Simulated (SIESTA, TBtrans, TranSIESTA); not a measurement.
# Green-function transport: 1 layer of Li in Au(100), on the host's in-plane sites, part 3 of 5

Which level of theory is enough for the transmission of 1 layer of Li in Au(100), on the host's in-plane sites? The current runs along the third cell vector; the first and last atoms are layers of the leads.

SIESTA 5.4.2, TranSIESTA 5.4.2 and TBtrans 5.4.2; PBE, numerical atomic orbitals (DZP), PseudoDojo norm-conserving files converted to PSML; other levels are named step by step (the session's first sound run).

So far, transmission at the Fermi level: step 4 (T(E) at 0 V, case PBE, DZP) 0.523; step 6 (case basis SZ) 0.808. Also open channels of the lead: step 4 0.929; step 6 1.00.

## (8) Transmission at zero bias, case basis DZ

This step: PBE, numerical atomic orbitals (DZ), PseudoDojo norm-conserving files converted to PSML; open system by non-equilibrium Green functions (TBtrans 5.4.2).

The input, TBT.fdf:

```
TS.Voltage 0 eV
%block TBT.k
  18 0 0 0.0
  0 18 0 0.0
  0 0 1 0.0
%endblock TBT.k
%block TBT.Contour.line
  from -1.02 eV to 1.02 eV
  delta 0.04 eV
  method mid-rule
%endblock TBT.Contour.line
TBT.T.Bulk true
TBT.DOS.Gf true
TBT.T.Eig 0
TBT.Elecs.Eta 0.0001 eV
%include DEV.fdf
```

Command:

```sh
> OMP_NUM_THREADS=1 mpirun -n 4 tbtrans TBT.fdf > dz.tbt0.out
```

What it wrote:

```text
[set-up: chosen lines alone; mixer, timer, moment and ruler lines and repeats of a warning are left out throughout]
                           *  WELCOME TO TBtrans  *
reinit: Reading from file TBT.fdf
reinit: System Label: DEV
tbt: Number of transport k-points = 164
tbt: Electronic temperature (reference)             =  300.0000 K
tbt: No applied bias
tbt:           >> Electrodes <<
tbt: >> Left
tbt:   Chemical shift                               =    0.000000 eV
tbt:   Electronic temperature                       =  300.000000 K
[...]
tbt:   Chemical shift                               =    0.000000 eV
tbt:   Electronic temperature                       =  300.000000 K
tbt:   Electrode self-energy imaginary Eta          =  0.1000E-03 eV
ts:              >> TBtrans contour <<
 Left principal cell is perfect!
 Right principal cell is perfect!
Region (6): [A]-device
  [ 5 -- 10 ]
  [ 1 -- 4 ]
  [ 5 -- 7 ]
  [ 11 -- 14 ]
  [ 9 -- 10 ]
Region (3): [TRI] device region
tbt: [memory] sum of electrode and sparse: 2.168 MB
tbt: Estimated file size of DEV.TBT.nc: 6.837 MB
[...]
Currents (ensure entire Fermi function window):
Left -> Right, V [V] / I [A]:  0.00000     V /  0.00000     A
Left -> Right, V [V] / P [W]:  0.00000     V /  0.00000     W
```

Run time: 78 s. Hardware: 4 MPI ranks of Arm Neoverse V1, shared host; peak memory 0.21 GiB.

One spin. Transmission against energy, zero at the Fermi level:

energy (eV), transmission and a bar from the least value:
```
   -1.000      0.523 
   -0.920      0.535 #
   -0.800      0.550 ###
   -0.720      0.564 #####
   -0.600      0.591 ########
   -0.520      0.608 ##########
   -0.440      0.625 ############
   -0.320      0.649 ###############
   -0.240      0.665 #################
   -0.160      0.678 ##################
   -0.040      0.693 ####################
    0.000      0.696 ####################
    0.040      0.699 #####################
    0.160      0.718 #######################
    0.240      0.732 ########################
    0.320      0.744 ##########################
    0.440      0.757 ###########################
    0.520      0.763 ############################
    0.600      0.767 #############################
    0.720      0.769 #############################
    0.800      0.779 ##############################
    0.920      0.779 ##############################
    1.000      0.776 ##############################
```

The conductance is 0.696 G0, 33 % over that of the case PBE, DZP. Per area that is a resistance of 0.00161 Ω µm², or 0.456 fΩ m² once the contact resistance of the lead's 0.9700 channels (thermal mean) is taken off.

## (9) The junction at zero bias, case functional LDA

This step: LDA, numerical atomic orbitals (DZP), PseudoDojo norm-conserving files converted to PSML; open system by non-equilibrium Green functions (TranSIESTA 5.4.2).

Changed here: functional LDA. The functional moves the levels of the channel against the Fermi level. The electrode was run again at this level first.

The input, DEV.fdf:

```
SystemLabel DEV
NumberOfAtoms 14
NumberOfSpecies 2
%block ChemicalSpeciesLabel
  1 79 Au
  2 3 Li
%endblock ChemicalSpeciesLabel
LatticeConstant 1.0 Ang
%block LatticeVectors
  2.948635 0.000000 0.000000
  0.000000 2.948635 0.000000
  0.000000 0.000000 29.446010
%endblock LatticeVectors
AtomicCoordinatesFormat Ang
%block AtomicCoordinatesAndAtomicSpecies
  0.000000 0.000000 1.042500 1
  1.474318 1.474318 3.127500 1
  0.000000 0.000000 5.212500 1
  1.474318 1.474318 7.297500 1
  0.000000 0.000000 9.382500 1
  1.474318 1.474318 11.467500 1
  0.000000 0.000000 13.680505 2
  1.474318 1.474318 15.893510 1
  0.000000 0.000000 17.978510 1
  1.474318 1.474318 20.063510 1
  0.000000 0.000000 22.148510 1
  1.474318 1.474318 24.233510 1
  0.000000 0.000000 26.318510 1
  1.474318 1.474318 28.403510 1
%endblock AtomicCoordinatesAndAtomicSpecies
XC.Functional LDA
XC.Authors PW92
PAO.BasisSize DZP
PAO.EnergyShift 0.01 Ry
PAO.SplitNorm 0.15
Mesh.Cutoff 300 Ry
ElectronicTemperature 300 K
Spin non-polarized
MaxSCFIterations 200
SCF.MustConverge true
SCF.DM.Tolerance 0.002
SCF.H.Tolerance 0.03 eV
TS.SCF.DM.Tolerance 0.0001
TS.SCF.H.Tolerance 2.205e-04 Ry
SCF.Mixer.Method Pulay
SCF.Mixer.Weight 0.05
SCF.Mixer.History 10
WriteMullikenPop 1
PAO.Polarization.NonPerturbative true
%block kgrid.MonkhorstPack
  10 0 0 0.0
  0 10 0 0.0
  0 0 2 0.0
%endblock kgrid.MonkhorstPack
%block TS.Elecs
  Left
  Right
%endblock TS.Elecs
%block TS.Elec.Left
  HS ELEC.TSHS
  DM-init bulk
  chemical-potential Left
  semi-inf-direction -A3
  electrode-position 1
  bulk true
  Eta 0.0001 eV
  Out-of-core false
  tbt.Out-of-core false
%endblock TS.Elec.Left
%block TS.Elec.Right
  HS ELEC.TSHS
  DM-init bulk
  chemical-potential Right
  semi-inf-direction +A3
  electrode-position end -1
  bulk true
  Eta 0.0001 eV
  Out-of-core false
  tbt.Out-of-core false
%endblock TS.Elec.Right
%block TS.ChemPots
  Left
  Right
%endblock TS.ChemPots
%block TS.ChemPot.Left
  mu V/2
  contour.eq
    begin
      C-Left
      T-Left
    end
%endblock TS.ChemPot.Left
%block TS.Contour.C-Left
  part circle
  from -130.0 eV + V/2 to -10 kT + V/2
  points 40
  method g-legendre
%endblock TS.Contour.C-Left
%block TS.Contour.T-Left
  part tail
  from prev to inf
  points 10
  method g-fermi
%endblock TS.Contour.T-Left
%block TS.ChemPot.Right
  mu -V/2
  contour.eq
    begin
      C-Right
      T-Right
    end
%endblock TS.ChemPot.Right
%block TS.Contour.C-Right
  part circle
  from -130.0 eV - V/2 to -10 kT - V/2
  points 40
  method g-legendre
%endblock TS.Contour.C-Right
%block TS.Contour.T-Right
  part tail
  from prev to inf
  points 10
  method g-fermi
%endblock TS.Contour.T-Right
TS.Elecs.Neglect.Principal true
TS.Contours.Eq.Pole 2.5 eV
%block TS.Contours.nEq
  neq
%endblock TS.Contours.nEq
%block TS.Contour.nEq.neq
  part line
  from -|V|/2 - 5 kT to |V|/2 + 5 kT
  delta 0.02 eV
  method mid-rule
%endblock TS.Contour.nEq.neq
Diag.ParallelOverK true
SaveElectrostaticPotential true
DM.UseSaveDM true
SolutionMethod transiesta
TS.Voltage 0 eV
TS.SCF.dQ.Converge false
TS.Contours.nEq.Eta 0.005 eV
```

Command:

```sh
> OMP_NUM_THREADS=1 mpirun -n 4 siesta DEV.fdf > lda.scf0.out
```

What it wrote:

```text
[...]
initatomlists: Number of atoms, orbitals, and projectors:     14   253   333
siesta: k-grid: Number of k-points = 116
ts: Voltage                                         =    0.0000 Volts
Attempting to read DM, EDM from TSDE file... Failed...
Attempting to read DM from file... Failed...
InitMesh: MESH = 32 x 32 x 320 = 327680
[...]
iscf     Eharris(eV)        E_KS(eV)     FreeEng(eV)     dDmax    Ef(eV) dHmax(eV)
[...]
ts-scf:    9   -62078.659105   -62078.655471   -62078.655471  0.000185 -2.678148  0.022808
[...]
ts-scf:   11   -62078.665132   -62078.662157   -62078.662157  0.000116 -2.678148  0.001618
ts-q:    97.411    75.409     0.589    75.409     0.592  0.498E-03
ts-scf:   12   -62078.661707   -62078.661936   -62078.661936  0.000034 -2.678148  0.000333
[...]
SCF Convergence by DM+H criterion
max |DM_out - DM_in|         :     0.0000339776
max |H_out - H_in|      (eV) :     0.0003327907
     Q(TS) - Q(dev)          :     0.0004976611
SCF cycle converged after 12 iterations
Total charge                  [Q]  :    250.00050
Excess charge                [dQ]  :  4.97661E-04
siesta:         Total =  -52373.677648
siesta:         Fermi =      -2.678148
Job completed
```

Elapsed: 4.4 min, on 4 MPI ranks; peak memory 0.87 GiB.

The open region is not held to a fixed charge; it ends 5.0e-4 electron over neutrality, which is small.

## (10) Transmission at zero bias, case functional LDA

This step: LDA, numerical atomic orbitals (DZP), PseudoDojo norm-conserving files converted to PSML; open system by non-equilibrium Green functions (TBtrans 5.4.2).

TBT.fdf is that of step 8.

Command:

```sh
> OMP_NUM_THREADS=1 mpirun -n 4 tbtrans TBT.fdf > lda.tbt0.out
```

What it wrote:

```text
[set-up: chosen lines alone; mixer, timer, moment and ruler lines and repeats of a warning are left out throughout]
                           *  WELCOME TO TBtrans  *
reinit: Reading from file TBT.fdf
reinit: System Label: DEV
tbt: Number of transport k-points = 164
tbt: Electronic temperature (reference)             =  300.0000 K
tbt: No applied bias
tbt:           >> Electrodes <<
tbt: >> Left
tbt:   Chemical shift                               =    0.000000 eV
tbt:   Electronic temperature                       =  300.000000 K
[...]
tbt:   Chemical shift                               =    0.000000 eV
tbt:   Electronic temperature                       =  300.000000 K
tbt:   Electrode self-energy imaginary Eta          =  0.1000E-03 eV
ts:              >> TBtrans contour <<
 Left principal cell is perfect!
 Right principal cell is perfect!
Region (6): [A]-device
  [ 5 -- 10 ]
  [ 1 -- 4 ]
  [ 5 -- 7 ]
  [ 11 -- 14 ]
  [ 9 -- 10 ]
Region (3): [TRI] device region
tbt: [memory] sum of electrode and sparse: 3.838 MB
tbt: Estimated file size of DEV.TBT.nc: 8.178 MB
[...]
Currents (ensure entire Fermi function window):
Left -> Right, V [V] / I [A]:  0.00000     V /  0.00000     A
Left -> Right, V [V] / P [W]:  0.00000     V /  0.00000     W
```

Elapsed: 2 min, on 4 MPI ranks; peak memory 0.19 GiB.

One spin. Transmission against energy, zero at the Fermi level:

energy (eV), transmission and a bar from the least value:
```
   -1.000      0.315 
   -0.920      0.331 #
   -0.800      0.352 ###
   -0.720      0.366 ####
   -0.600      0.390 ######
   -0.520      0.405 ########
   -0.440      0.420 #########
   -0.320      0.435 ##########
   -0.240      0.453 ############
   -0.160      0.469 #############
   -0.040      0.496 ###############
    0.000      0.505 ################
    0.040      0.514 #################
    0.160      0.550 ####################
    0.240      0.567 #####################
    0.320      0.595 ########################
    0.440      0.600 ########################
    0.520      0.620 ##########################
    0.600      0.637 ###########################
    0.720      0.643 ############################
    0.800      0.632 ###########################
    0.920      0.655 #############################
    1.000      0.667 ##############################
```

The conductance is 0.506 G0, 3.4 % under that of the case PBE, DZP. By hand: Mott's formula S = −(π²k²T/3e) d ln T/dE has the factor 7.33 µV/K × eV at 300 K; T(−0.05 eV) = 0.4934 and T(+0.05 eV) = 0.5180 give a slope of 0.486 per eV and S ≈ -3.56 µV/K, against -3.67 from the full integral. Per area that is a resistance of 0.00222 Ω µm², or 1.02 fΩ m² once the contact resistance of the lead's 0.9364 channels (thermal mean) is taken off.

## (11) Self-consistent junction, 0 V, case periodic cell

This step: PBE, numerical atomic orbitals (DZP), PseudoDojo norm-conserving files converted to PSML; periodic run of the junction (SIESTA 5.4.2).

Changed here: periodic cell. A periodic run needs no contour and no self-energies in its cycle; at zero bias it agrees with the open one where the leads screen well.

Edit DEV.fdf of step 9 so:

```diff
@@ -30,4 +30,4 @@
 %endblock AtomicCoordinatesAndAtomicSpecies
-XC.Functional LDA
-XC.Authors PW92
+XC.Functional GGA
+XC.Authors PBE
 PAO.BasisSize DZP
@@ -40,6 +40,4 @@
 SCF.MustConverge true
-SCF.DM.Tolerance 0.002
-SCF.H.Tolerance 0.03 eV
-TS.SCF.DM.Tolerance 0.0001
-TS.SCF.H.Tolerance 2.205e-04 Ry
+SCF.DM.Tolerance 0.0001
+SCF.H.Tolerance 0.001 eV
 SCF.Mixer.Method Pulay
@@ -138,5 +136,3 @@
 DM.UseSaveDM true
-SolutionMethod transiesta
-TS.Voltage 0 eV
-TS.SCF.dQ.Converge false
-TS.Contours.nEq.Eta 0.005 eV
+SolutionMethod diagon
+TS.HS.Save true
```

Command:

```sh
> OMP_NUM_THREADS=1 mpirun -n 4 siesta DEV.fdf > periodic.scf0.out
```

What it wrote:

```text
[...]
initatomlists: Number of atoms, orbitals, and projectors:     14   253   333
siesta: k-grid: Number of k-points = 116
Attempting to read DM from file... Failed...
InitMesh: MESH = 32 x 32 x 320 = 327680
[...]
iscf     Eharris(eV)        E_KS(eV)     FreeEng(eV)     dDmax    Ef(eV) dHmax(eV)
[...]
scf:   25   -52605.664730   -52605.664730   -52605.679273  0.000020 -1.949244  0.002386
   scf:   26   -52605.664731   -52605.664731   -52605.679273  0.000035 -1.949247  0.002151
   scf:   27   -52605.664729   -52605.664730   -52605.679273  0.000033 -1.949302  0.002438
   scf:   28   -52605.664730   -52605.664730   -52605.679273  0.000013 -1.949304  0.000709
[...]
SCF Convergence by DM+H criterion
max |DM_out - DM_in|         :     0.0000125912
max |H_out - H_in|      (eV) :     0.0007092528
SCF cycle converged after 28 iterations
siesta:         Total =  -52605.664730
siesta:         Fermi =      -1.949304
Job completed
```

Elapsed: 80 s, on 4 MPI ranks; peak memory 0.87 GiB.

Counted from each run's Fermi level, the end layer's on-site energies lie 0.020 eV from those of the bulk electrode, a small step on average.

## (12) T(E) at 0 V, case periodic cell

This step: PBE, numerical atomic orbitals (DZP), PseudoDojo norm-conserving files converted to PSML; Hamiltonian of the periodic cell between leads' self-energies (TBtrans 5.4.2).

Edit TBT.fdf of step 10 so:

```diff
@@ -1,2 +1,3 @@
 TS.Voltage 0 eV
+TBT.HS DEV.TSHS
 %block TBT.k
```

Command:

```sh
> OMP_NUM_THREADS=1 mpirun -n 4 tbtrans TBT.fdf > periodic.tbt0.out
```

What it wrote:

```text
[set-up: chosen lines alone; mixer, timer, moment and ruler lines and repeats of a warning are left out throughout]
                           *  WELCOME TO TBtrans  *
reinit: Reading from file TBT.fdf
reinit: System Label: DEV
tbt: Number of transport k-points = 164
tbt: Electronic temperature (reference)             =  300.0000 K
tbt: No applied bias
tbt:           >> Electrodes <<
tbt: >> Left
tbt:   Chemical shift                               =    0.000000 eV
tbt:   Electronic temperature                       =  300.000000 K
[...]
tbt:   Chemical shift                               =    0.000000 eV
tbt:   Electronic temperature                       =  300.000000 K
tbt:   Electrode self-energy imaginary Eta          =  0.1000E-03 eV
ts:              >> TBtrans contour <<
 Left principal cell is perfect!
 Right principal cell is perfect!
Region (6): [A]-device
  [ 5 -- 10 ]
  [ 1 -- 4 ]
  [ 5 -- 7 ]
  [ 11 -- 14 ]
  [ 9 -- 10 ]
Region (3): [TRI] device region
tbt: [memory] sum of electrode and sparse: 3.838 MB
tbt: Estimated file size of DEV.TBT.nc: 8.178 MB
[...]
Currents (ensure entire Fermi function window):
Left -> Right, V [V] / I [A]:  0.00000     V /  0.00000     A
Left -> Right, V [V] / P [W]:  0.00000     V /  0.00000     W
```

Run time: 2 min. Hardware: 4 MPI ranks; peak memory 0.21 GiB.

One spin. Transmission against energy, zero at the Fermi level:

```
energy (eV)  transmission
     -1.000         0.335
     -0.920         0.348
     -0.880         0.355
     -0.800         0.369
     -0.720         0.384
     -0.640         0.397
     -0.600         0.408
     -0.520         0.423
     -0.440         0.439
     -0.360         0.447
     -0.320         0.462
     -0.240         0.475
     -0.160         0.488
     -0.120         0.497
     -0.040         0.516
      0.000         0.525
      0.040         0.534
      0.120         0.561
      0.160         0.571
      0.240         0.588
      0.320         0.615
      0.360         0.624
      0.440         0.618
      0.520         0.631
      0.600         0.655
      0.640         0.660
      0.720         0.661
      0.800         0.646
      0.880         0.665
      0.920         0.673
      1.000         0.685
```

The conductance is 0.526 G0, within 0.5 % of that of the case PBE, DZP. By hand: Mott's formula S = −(π²k²T/3e) d ln T/dE has the factor 7.33 µV/K × eV at 300 K; T(−0.05 eV) = 0.5133 and T(+0.05 eV) = 0.5381 give a slope of 0.471 per eV and S ≈ -3.45 µV/K, against -3.58 from the full integral. Per area that is a resistance of 0.00214 Ω µm², or 0.930 fΩ m² once the contact resistance of the lead's 0.9309 channels (thermal mean) is taken off.

## (13) Levels compared

This step: transmission of one junction over levels of basis, functional and code, with cost (SIESTA post-processed).

The levels are set side by side. They share one geometry, unless a row names other leads, so they differ by the settings that each row names.

Times from shared hosts. Ladder, by row:

| level | program | T at E_F, sum over listed spins | conductance (G0) | r.m.s. of T(E) from the first row | core-minutes, all zero-bias steps |
| --- | --- | --- | --- | --- | --- |
| PBE, DZP | TBtrans | 0.5229 | 0.5234 | 0 | 28.07 |
| basis SZ | TBtrans | 0.8085 | 0.8083 | 0.2932 | 3.32 |
| basis DZ | TBtrans | 0.696 | 0.6959 | 0.1615 | 10.28 |
| functional LDA | TBtrans | 0.505 | 0.5056 | 0.01661 | 26.16 |
| periodic cell | TBtrans | 0.5249 | 0.5255 | 0.002133 | 14 |

1e-10 stands for smaller values and for energies where a level's lead has no channel. Transmission against energy, zero at the Fermi level:

```csv
energy (eV),"PBE, DZP",basis SZ,basis DZ,functional LDA,periodic cell
-1.000,0.333,0.758,0.523,0.315,0.335
-0.920,0.346,0.763,0.535,0.331,0.348
-0.800,0.368,0.771,0.550,0.352,0.369
-0.720,0.382,0.776,0.564,0.366,0.384
-0.600,0.405,0.781,0.591,0.390,0.408
-0.520,0.422,0.784,0.608,0.405,0.423
-0.400,0.446,0.789,0.633,0.428,0.449
-0.320,0.463,0.793,0.649,0.435,0.462
-0.200,0.479,0.798,0.672,0.462,0.481
-0.120,0.495,0.801,0.684,0.477,0.497
0.000,0.523,0.808,0.696,0.505,0.525
0.120,0.558,0.814,0.709,0.540,0.561
0.200,0.577,0.817,0.725,0.559,0.579
0.320,0.612,0.819,0.744,0.595,0.615
0.400,0.630,0.820,0.753,0.611,0.632
0.480,0.623,0.820,0.760,0.607,0.625
0.600,0.653,0.819,0.767,0.637,0.655
0.720,0.659,0.819,0.769,0.643,0.661
0.800,0.645,0.818,0.779,0.632,0.646
0.880,0.663,0.815,0.780,0.649,0.665
1.000,0.683,0.808,0.776,0.667,0.685
```

[end of part 3 of 5]

[Logs are printed without paths, hosts, clocks, repeated set-up lines and the standing remarks that a program may print on its own settings, such as how far it seeks lower states.]

[Hosts, paths, dates, database ids (printed as entryN), source tags and the programs' standing remarks are cut or masked in the printed files.]

[The hand estimate by Mott's formula is printed only where it lies within 25 % of the full integral.]
